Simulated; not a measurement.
# The 1T-VBrI monolayer under a gate, part 2 of 4

How does the 1T-VBrI monolayer take up charge from its gate?

Plane-wave DFT, PBE-D3(BJ), built-in PAW.

So far. Step 2 (Relaxation): The lattice constant a goes from 3.908 to 3.918 Å.

## 3. Gated layer, added electrons 0

The slab is cut off from its images along the normal. A charged sheet stands for each gate, the layer takes the opposite charge, and a barrier ahead of the sheet keeps electrons from leaking to it. The uncharged case sets the zero; a dense mesh is needed because few carriers fill a small part of the zone.

The cell differs from the one that the last finished run ended in (c 37.398 → 36.242 Å).

Contents of input.yaml:

```yaml
crystal:
  lattice:
    - [3.9181043324, 0.0, 0.0]
    - [-1.9590521662, 3.3931778865, 0.0]
    - [0.0, 0.0, 36.2420396591]
  atoms:
    - { symbol: I, position: [0.6666666667, 0.3333333333, 0.4580316162], spin: -0.03 }
    - { symbol: V, position: [0.0, 0.0, 0.5033227897], spin: 2.55 }
    - { symbol: Br, position: [0.3333333333, 0.6666666667, 0.5419683838], spin: -0.01 }
  periodic: [true, true, false]
  symmetry: { detect: true }
magnetization:
  spin_polarized: true
kpoints:
  mp_grid: { grid: [42, 42, 1] }
  band_path:
    path: [[0, 0, 0], [0.5, 0, 0], [0.33333333, 0.33333333, 0], [0, 0, 0]]
    npoints: 16
hamiltonian:
  xc: pbe
  dispersion: d3bj
scf:
  occupations: { method: fermi_dirac, width: 0.02585 }
  convergence: { dr2_threshold: 1.0e-10 }
output:
  forces: true
  eigenvalues: true
  dos: { projected: true, e_range: [-3, 3], de: 0.01 }
  write_potential: true
  write_density: true
  volumetric_format: npy
  elf: true
external_charges:
  - { charge: 0, barrier: 10, axis: 3, height: 23.142, sigma: 0.25 }
```

Run with:

```console
$ dft run input.yaml --threads 4 --pin off --max-ram 12288MiB --backend cpu --events-out ev --progress --plain --runs-dir out
```

Numbers of over 12 decimals in the logs are rounded to 6 here.

Log:

```text
[...]
Crystal: 3 atoms, lattice volume = 481.832 Å³
Basis set: ecut = 420 eV, 9505 PW (Γ), exchange–correlation on 54×54×486 points (8 copies of the dense FFT grid, shifted against one another)
Bands: 24, of which v1, the nominal top of the filled ones, is band 19 counted from 1 (18 counted from 0)
Symmetry: 6 space group operations
[...]
k-points: 169 of 1764 (time reversal used)
[...]
Starting moments: Σ|m| = 2.59 μB on 3 of 3 sites
[...]
SCF iter   1: F=—  HF=-13209.963369 eV  |F-HF|=—  |Δ(HF+E_count)|=         —  Δρ=1.64e-2 (↑1.64e-2 ↓4.18e-3)  dr2=1.60e0  dr2_m=3.65e-1  M=3.000 μB ∫|m|=3.207 μB  β_m=0.30  ethr=3.10e-3  ⟨swp⟩=20.6  Hψ=81078  notcnv=0
[...]
SCF iter  12: F=-13211.163828 eV  HF=-13211.163828 eV  |F-HF|=4.00e-11  |Δ(HF+E_count)|=  6.22e-10  Δρ=3.34e-8 (↑3.34e-8 ↓3.24e-8)  dr2=1.03e-11  dr2_m=2.53e-12  M=3.000 μB ∫|m|=3.180 μB  ethr=1.00e-12  ⟨swp⟩=17.4  Hψ=69128  notcnv=0
SCF 1 converged in 12 iterations: F = -13211.163828 eV  dr2 = 1.03e-11
[...]
NSCF: frozen V_eff on 49 k-points
SCF converged after 12 iterations
Magnetization: 3.0000 μB (20.0000 up, 17.0000 down)
Absolute magnetization: 3.1820 μB (∫|ρ↑−ρ↓|, with the PAW one-centre terms)
[...]
Per-site moments (μB) at R_I (Å): [(-0.031937, 1.152900), (2.550970, 1.097502), (-0.014479, 1.097502)]
Free energy (F): -13211.163828 eV
[...]
Internal energy: -13211.163828 eV  (E = F + TS)
E sigma→0 (E₀):  -13211.163828 eV
Fermi energy:    -3.833489 eV
[...]
--- Forces (eV/Å), atoms and charges each counted from 1 ---
  atom   1  I      0.00000000     0.00000000    -0.00059942
  atom   2  V      0.00000000    -0.00000000    -0.00034693
  atom   3  Br    -0.00000000    -0.00000000    -0.00403796
  external charge   1     0.00000000     0.00000000     0.00498459
  max |Σ_I F_I| component, the external charges' with the atoms': 2.75e-7 eV/Å
--- Band table (eV; the first three rows and the last of 338) ---
  k-point 0 ↑: bands = [... 15 lower, -6.4155, -6.4155, -5.0556, -5.0556, -4.8050, -2.7591, -2.7591, -1.6585, ... 1 higher]
  k-point 1 ↑: bands = [... 15 lower, -6.4520, -6.4268, -5.0501, -5.0468, -4.7971, -2.7802, -2.7621, -1.6362, ... 1 higher]
  k-point 2 ↑: bands = [... 15 lower, -6.5544, -6.4594, -5.0390, -5.0217, -4.7733, -2.8374, -2.7708, -1.5714, ... 1 higher]
  k-point 168 ↓: bands = [... 15 lower, -7.9346, -7.6301, -2.1482, -1.9885, -1.9781, -1.7949, -1.5089, 0.8063, ... 1 higher]
```

Run time: 2.4 min. Hardware: 4 threads of Arm Neoverse V2, shared host; peak memory 2.8 GiB.

The column dr2 measures how far the density is from self-consistency, as an energy; F and HF (Harris–Foulkes) agree once it is small.

This step gave:

```
site moments                                                                        : -0.03194, 2.551, -0.01448 μB
gap on the k-mesh                                                                   : 1.226 eV
gap along the path                                                                  : 1.228 eV
gap, the smaller of path and mesh                                                   : 1.226 eV
potential beyond the upper barrier and gate, less the barrier, from the Fermi level : 4.009 eV
```

Running mean over a fixed 2.5 Å (it still follows the layers) of the planar mean; beyond a gate it holds the 10 eV model barrier. The electron's electrostatic potential energy less the Fermi level by z:

| z (Å) | electron's electrostatic potential energy less the Fermi level (eV) |
| --- | --- |
| 4 | 3.66 |
| 5 | 3.66 |
| 6 | 3.66 |
| 7 | 3.66 |
| 8 | 3.66 |
| 9 | 3.66 |
| 10 | 3.66 |
| 11 | 3.66 |
| 12 | 3.66 |
| 13 | 3.65 |
| 14 | 3.50 |
| 15 | 1.69 |
| 16 | -1.28 |
| 17 | -4.33 |
| 18 | -5.64 |
| 19 | -6.92 |
| 20 | -3.71 |
| 21 | 1.04 |
| 22 | 4.54 |
| 23 | 8.44 |
| 24 | 12.4 |
| 25 | 14.0 |
| 26 | 14.0 |
| 27 | 14.0 |
| 28 | 14.0 |
| 29 | 14.0 |
| 30 | 14.0 |
| 31 | 14.0 |
| 32 | 14.0 |

The density of states has structure finer than the step of the table below, so its rows give means over 0.1 eV, whole bins alone (the curve runs from -3 to 2.59 eV). Peaks (eV: height): total -0.73: 11.0, -0.68: 14.3, 0.67: 8.82, 0.97: 6.01, 1.77: 7.64, 1.89: 8.94, 2.10: 7.07; up -1.20: 4.71, -0.73: 11.0, -0.68: 14.3, 0.67: 8.82, 0.97: 4.97, 1.14: 4.51; down 1.24: 2.50, 1.77: 7.64, 1.89: 8.94, 2.10: 7.07, 2.26: 5.84.

Table of density of states by energy, zero at the Fermi level of the run, which the smearing sets inside the gap; means over each step; values in states/eV a cell:

```
energy (eV)  total      up   down
       -2.9  0.851   0.349  0.502
       -2.8  0.765   0.310  0.454
       -2.7  0.690   0.275  0.415
       -2.6  0.542   0.162  0.380
       -2.5  0.126       0  0.126
       -2.4      0       0      0
       -2.3      0       0      0
       -2.2      0       0      0
       -2.1      0       0      0
       -2.0      0       0      0
       -1.9      0       0      0
       -1.8      0       0      0
       -1.7      0       0      0
       -1.6      0       0      0
       -1.5  0.156   0.156      0
       -1.4   1.62    1.62      0
       -1.3   2.04    2.04      0
       -1.2   3.71    3.71      0
       -1.1   2.49    2.49      0
       -1.0   1.26    1.26      0
       -0.9   1.56    1.56      0
       -0.8   4.87    4.87      0
       -0.7   8.25    8.25      0
       -0.6   2.37    2.37      0
       -0.5      0       0      0
       -0.4      0       0      0
       -0.3      0       0      0
       -0.2      0       0      0
       -0.1      0       0      0
        0.0      0       0      0
        0.1      0       0      0
        0.2      0       0      0
        0.3      0       0      0
        0.4      0       0      0
        0.5      0       0      0
        0.6   1.96    1.96      0
        0.7   4.69    4.43  0.263
        0.8   3.03    2.13  0.901
        0.9   3.71    2.74  0.974
        1.0   4.80    3.71   1.09
        1.1   4.46    3.17   1.29
        1.2   3.19    1.41   1.79
        1.3   1.69       0   1.69
        1.4   1.50       0   1.50
        1.5   1.31       0   1.31
        1.6   2.04       0   2.04
        1.7   3.72       0   3.72
        1.8   5.79       0   5.79
        1.9   5.56       0   5.56
        2.0   3.88       0   3.88
        2.1   5.23       0   5.23
        2.2   3.86  0.0682   3.79
        2.3   4.18   0.101   4.08
        2.4   3.51   0.107   3.41
        2.5   1.93   0.115   1.81
```

Projected DOS per atom over height of the atomic layer and energy from the Fermi level. Layers: I V Br from below.

Ten even steps from '_' (0.0 states/eV) to '@' (4.2 states/eV), each cell a mean:
```
__==__
__%%__
__@@__
__##__
__--__
__**__
..##__
__**__
______
______
______
______
__%%__
__##__
__++__
__--__
______
______
______
______
______
..____
```
Columns: height of the atomic layer (Å) from 16.6 to 19.6 (not evenly spaced); rows upwards: energy from the Fermi level (eV) from -2.98 to 2.57.

Projected DOS per atom, spin up over height of the atomic layer and energy from the Fermi level. Layers: I V Br from below.

Ten even steps from '_' (0.0 states/eV) to '@' (3.4 states/eV), each cell a mean:
```
______
______
______
______
______
__--__
..**__
__**__
______
______
______
______
__@@__
__@@__
__##__
__==__
______
______
______
______
______
______
```
Columns: height of the atomic layer (Å) from 16.6 to 19.6 (not evenly spaced); rows upwards: energy from the Fermi level (eV) from -2.98 to 2.57.

Projected DOS per atom, spin down over height of the atomic layer and energy from the Fermi level. Layers: I V Br from below.

Ten even steps from '_' (0.00 states/eV) to '@' (4.21 states/eV), each cell a mean:
```
__==__
__%%__
__@@__
__##__
__--__
__--__
__::__
______
______
______
______
______
______
______
______
______
______
______
______
______
______
______
```
Columns: height of the atomic layer (Å) from 16.6 to 19.6 (not evenly spaced); rows upwards: energy from the Fermi level (eV) from -2.98 to 2.57.

Deep bands are left out, so band numbers here count from the lowest band kept and differ from the log's. The electronic bands at the labelled points (eV, zero at the Fermi level of the run, which the smearing sets inside the gap; # counts the bands kept):

```
  point  up #8  up #9  up #10  up #11  down #7  down #8  down #9  down #10
      Γ  -1.22  -0.97    1.07    1.07     1.26     1.26     1.55      2.26
halfway  -0.82  -0.65    0.63    0.97     1.01     1.77     1.89      2.01
      M  -0.73  -0.69    1.05    1.19     0.72     1.91     2.11      2.49
halfway  -0.76  -0.68    0.75    1.17     1.20     1.78     2.03      2.24
      K  -0.78  -0.64    0.67    1.08     1.69     1.84     1.86      2.04
halfway  -0.88  -0.63    0.67    0.83     1.40     1.53     1.77      1.97
      Γ  -1.22  -0.97    1.07    1.07     1.26     1.26     1.55      2.26
```

Spin density in the ca plane at fractional y = 0.000, with atoms of V within 0.2 Å of it.

Ten even steps from '0' (0.0 e/Å³) to '9' (2.8 e/Å³), each cell a mean:
```
00000000000000000013751000000000000000000000
00000000000000000000210000000000000000000000
00000000000000000000000000000000000000000000
00000000000000000000000000000000000000000000
00000000000000000000000000000000000000000000
00000000000000000000000000000000000000000000
00000000000000000000000000000000000000000000
00000000000000000000000000000000000000000000
00000000000000000001420000000000000000000000
00000000000000000015972000000000000000000000
```
Columns run along c (16.0 Å, from fractional 0.30 to 0.74 of the cell), rows up along a (3.9 Å). Atoms in or near the plane, at fractional coordinates: V at (0.50, 0.00).

Electrostatic potential energy in the ca plane at fractional y = 0.000, with atoms of V within 0.2 Å of it. With pseudopotentials it is smooth inside the atoms' cores, unlike the true potential.

Values in eV, 6 rows by 16 columns, each cell a mean:
```
  0   0   0   0   0   0  -1  -4 -24 -24  -4   0   0   1   9  10
  0   0   0   0   0   0  -2  -5  -9 -10  -3  -1   0   1   9  10
  0   0   0   0   0  -1  -4 -10  -4  -3  -5  -1   0   1   9  10
  0   0   0   0   0   0  -4  -8  -4  -4  -5  -1   0   1   9  10
  0   0   0   0   0   0  -1  -4 -14 -15  -3   0   0   1   9  10
  0   0   0   0   0   0  -1  -4 -25 -25  -4   0   0   1   9  10
```
Columns run along c (16.0 Å, from fractional 0.26 to 0.70 of the cell; values clipped at the 3rd and 97th percentile), rows up along a (3.9 Å). Atoms in or near the plane, at fractional coordinates: V at (0.50, 0.00).

ELF of down spins in the ca plane at fractional y = 0.000, with atoms of V within 0.2 Å of it. It is the smooth field of the valence electrons, not physical close to the nuclei.

Ten even steps from '0' (0.00) to '9' (0.81), each cell a mean:
```
00000000000000000039996000000000000000000000
00000000000001234214762122100000000000000000
00000000000135678740002576531000000000000000
00000000001368888983126899753100000000000000
00000000002478988884137999874200000000000000
00000000001468988884137999864100000000000000
00000000000246888862014888642000000000000000
00000000000013456511221254310000000000000000
00000000000000111118994000000000000000000000
00000000000000000049997100000000000000000000
```
Columns run along c (16.0 Å, from fractional 0.30 to 0.74 of the cell), rows up along a (3.9 Å). Atoms in or near the plane, at fractional coordinates: V at (0.50, 0.00).

The gap, the smaller of path and mesh, is 1.226 eV.

## 4. Gated layer, added electrons 0.5×10¹³ per cm²

Changes to input.yaml since step 3:

```diff
@@ -13,2 +13,3 @@
   spin_polarized: true
+total_charge: -0.006647
 kpoints:
@@ -27,3 +28,2 @@
   eigenvalues: true
-  dos: { projected: true, e_range: [-3, 3], de: 0.01 }
   write_potential: true
@@ -31,4 +31,4 @@
   volumetric_format: npy
-  elf: true
 external_charges:
   - { charge: 0, barrier: 10, axis: 3, height: 23.142, sigma: 0.25 }
+  - { charge: 0.006647, axis: 3, height: 24.642, sigma: 0.5 }
```

Log:

```text
[...]
Crystal: 3 atoms, lattice volume = 481.832 Å³
Basis set: ecut = 420 eV, 9505 PW (Γ), exchange–correlation on 54×54×486 points (8 copies of the dense FFT grid, shifted against one another)
Bands: 24, of which v1, the nominal top of the filled ones, is band 19 counted from 1 (18 counted from 0)
Symmetry: 6 space group operations
[...]
k-points: 169 of 1764 (time reversal used)
[...]
Starting moments: Σ|m| = 2.59 μB on 3 of 3 sites
[...]
SCF iter   1: F=—  HF=-13209.978187 eV  |F-HF|=—  |Δ(HF+E_count)|=         —  Δρ=1.64e-2 (↑1.64e-2 ↓4.18e-3)  dr2=1.61e0  dr2_m=3.67e-1  M=3.007 μB ∫|m|=3.211 μB  β_m=0.30  ethr=3.10e-3  ⟨swp⟩=20.4  Hψ=80809  notcnv=0
[...]
SCF iter  12: F=-13211.185948 eV  HF=-13211.185948 eV  |F-HF|=7.09e-11  |Δ(HF+E_count)|=  7.13e-10  Δρ=3.41e-8 (↑3.41e-8 ↓3.27e-8)  dr2=9.24e-12  dr2_m=2.74e-12  M=3.007 μB ∫|m|=3.185 μB  ethr=1.00e-12  ⟨swp⟩=17.3  Hψ=68851  notcnv=0
SCF 1 converged in 12 iterations: F = -13211.185948 eV  dr2 = 9.24e-12
[...]
SCF converged after 12 iterations
Magnetization: 3.0066 μB (20.0066 up, 17.0000 down)
Absolute magnetization: 3.1868 μB (∫|ρ↑−ρ↓|, with the PAW one-centre terms)
[...]
Per-site moments (μB) at R_I (Å): [(-0.031872, 1.152900), (2.554670, 1.097502), (-0.013994, 1.097502)]
Free energy (F): -13211.185948 eV
[...]
Internal energy: -13211.185102 eV  (E = F + TS)
E sigma→0 (E₀):  -13211.185525 eV
Entropy (-TS):   -0.000846 eV (-0.282 meV/atom)
Fermi energy:    -3.116231 eV
[...]
--- Forces (eV/Å), atoms and charges each counted from 1 ---
  atom   1  I      0.00000000     0.00000000    -0.00085226
  atom   2  V     -0.00000000    -0.00000000    -0.01154837
  atom   3  Br    -0.00000000    -0.00000000     0.00740541
  external charge   1     0.00000000     0.00000000     0.00529613
  external charge   2     0.00000000     0.00000000    -0.00030056
  max |Σ_I F_I| component, the external charges' with the atoms': 3.52e-7 eV/Å
--- Band table (eV; the first three rows and the last of 338) ---
  k-point 0 ↑: bands = [... 15 lower, -6.2291, -6.2291, -4.8638, -4.8638, -4.6155, -2.5714, -2.5714, -1.4932, ... 1 higher]
  k-point 1 ↑: bands = [... 15 lower, -6.2655, -6.2404, -4.8583, -4.8550, -4.6076, -2.5926, -2.5744, -1.4706, ... 1 higher]
  k-point 2 ↑: bands = [... 15 lower, -6.3677, -6.2729, -4.8474, -4.8300, -4.5838, -2.6501, -2.5831, -1.4053, ... 1 higher]
  k-point 168 ↓: bands = [... 15 lower, -7.7614, -7.4409, -1.9574, -1.7952, -1.7823, -1.6030, -1.3172, 0.9931, ... 1 higher]
```

Run time: 2.4 min. Hardware: 4 threads; peak memory 2.8 GiB.

Numbers from this step:

- energy at zero smearing: -13211.1855 eV
- total moment: 3.007 μB
- site moments: -0.03187, 2.555, -0.01399 μB
- gap along the path: 1.223 eV
- gap, the smaller of path and mesh: 1.221 eV
- potential beyond the upper barrier and gate, less the barrier, from the Fermi level: 3.100 eV

Deep bands are left out, so band numbers here count from the lowest band kept and differ from the log's. Electronic bands along the path, in eV, zero at the Fermi level of the run, which the smearing sets inside the gap; # counts the bands kept:

```
  point  up #8  up #9  up #10  up #11  down #7  down #8  down #9  down #10
      Γ  -1.75  -1.50    0.54    0.54     0.73     0.73     1.02      1.73
halfway  -1.35  -1.18    0.10    0.44     0.48     1.24     1.36      1.48
      M  -1.25  -1.21    0.52    0.66     0.19     1.39     1.58      1.96
halfway  -1.28  -1.20    0.22    0.64     0.67     1.25     1.51      1.72
      K  -1.31  -1.17    0.14    0.55     1.16     1.32     1.33      1.51
halfway  -1.41  -1.16    0.14    0.30     0.87     1.00     1.25      1.45
      Γ  -1.75  -1.50    0.54    0.54     0.73     0.73     1.02      1.73
```

Against the uncharged case this takes +0.91 V.

## 5. Gated layer, added electrons -0.5×10¹³ per cm²

Changes to input.yaml since step 4:

```diff
@@ -13,3 +13,3 @@
   spin_polarized: true
-total_charge: -0.006647
+total_charge: 0.006647
 kpoints:
@@ -33,2 +33,2 @@
   - { charge: 0, barrier: 10, axis: 3, height: 23.142, sigma: 0.25 }
-  - { charge: 0.006647, axis: 3, height: 24.642, sigma: 0.5 }
+  - { charge: -0.006647, axis: 3, height: 24.642, sigma: 0.5 }
```

Log:

```text
[...]
Crystal: 3 atoms, lattice volume = 481.832 Å³
Basis set: ecut = 420 eV, 9505 PW (Γ), exchange–correlation on 54×54×486 points (8 copies of the dense FFT grid, shifted against one another)
Bands: 24, of which v1, the nominal top of the filled ones, is band 18 counted from 1 (17 counted from 0)
Symmetry: 6 space group operations
[...]
k-point 0 ↑: bands = [... 14 lower, -7.5255, -6.6033, -6.6033, -5.2500, -5.2500, -4.9961, -2.9516, -2.9516, ... 2 higher]
  k-point 1 ↑: bands = [... 14 lower, -7.5161, -6.6400, -6.6147, -5.2445, -5.2412, -4.9882, -2.9725, -2.9546, ... 2 higher]
  k-point 2 ↑: bands = [... 14 lower, -7.4915, -6.7426, -6.6476, -5.2333, -5.2160, -4.9643, -3.0295, -2.9633, ... 2 higher]
  k-point 168 ↓: bands = [... 14 lower, -8.6019, -8.1091, -7.8206, -2.3447, -2.1853, -2.1744, -1.9906, -1.7017, ... 2 higher]
[key lines of the parts left out:]
SCF converged after 12 iterations
Magnetization: 2.9934 μB (19.9934 up, 17.0000 down)
Free energy (F): -13211.132635 eV
Fermi energy:    -4.556774 eV
```

The job ended after 2.4 min (4 threads; peak memory 2.8 GiB).

Against the uncharged case this takes -0.92 V.

## 6. Gated layer, added electrons 2×10¹³ per cm²

Changes to input.yaml since step 5:

```diff
@@ -13,3 +13,3 @@
   spin_polarized: true
-total_charge: 0.006647
+total_charge: -0.02659
 kpoints:
@@ -33,2 +33,2 @@
   - { charge: 0, barrier: 10, axis: 3, height: 23.142, sigma: 0.25 }
-  - { charge: -0.006647, axis: 3, height: 24.642, sigma: 0.5 }
+  - { charge: 0.02659, axis: 3, height: 24.642, sigma: 0.5 }
```

Log:

```text
[...]
Crystal: 3 atoms, lattice volume = 481.832 Å³
Basis set: ecut = 420 eV, 9505 PW (Γ), exchange–correlation on 54×54×486 points (8 copies of the dense FFT grid, shifted against one another)
Bands: 24, of which v1, the nominal top of the filled ones, is band 19 counted from 1 (18 counted from 0)
Symmetry: 6 space group operations
[...]
k-point 0 ↑: bands = [... 15 lower, -5.6725, -5.6725, -4.2910, -4.2910, -4.0495, -2.0108, -2.0108, -1.0069, ... 1 higher]
  k-point 1 ↑: bands = [... 15 lower, -5.7087, -5.6836, -4.2857, -4.2823, -4.0417, -2.0325, -2.0139, -0.9837, ... 1 higher]
  k-point 2 ↑: bands = [... 15 lower, -5.8102, -5.7156, -4.2751, -4.2575, -4.0181, -2.0911, -2.0225, -0.9167, ... 1 higher]
  k-point 168 ↓: bands = [... 15 lower, -7.2436, -6.8759, -1.3881, -1.2182, -1.1976, -1.0304, -0.7453, 1.5498, ... 1 higher]
[key lines of the parts left out:]
SCF converged after 12 iterations
Magnetization: 3.0265 μB (20.0265 up, 17.0000 down)
Free energy (F): -13211.237275 eV
Fermi energy:    -2.520514 eV
```

Run time: 2.4 min. Hardware: 4 threads; peak memory 2.8 GiB.

Against the uncharged case this takes +2.08 V.

[end of part 2 of 4]

[Logs are printed without paths, hosts, clocks, repeated set-up lines and the standing remarks that a program may print on its own settings, such as how far it seeks lower states.]

[Hosts, paths, dates, database ids (printed as entryN), source tags and the programs' standing remarks are cut or masked in the printed files.]

[Maps of the electrostatic potential energy from the program leave out the sawtooth potential of an applied field or a dipole correction, so their vacuum need not be flat; planar profiles and work functions include it.]

[The density of states shown here was stored with 400 of the rows of the run's finer table, so its peaks can read low, often by over a quarter, or be missed, and its means over a window can be off by a tenth or more.]
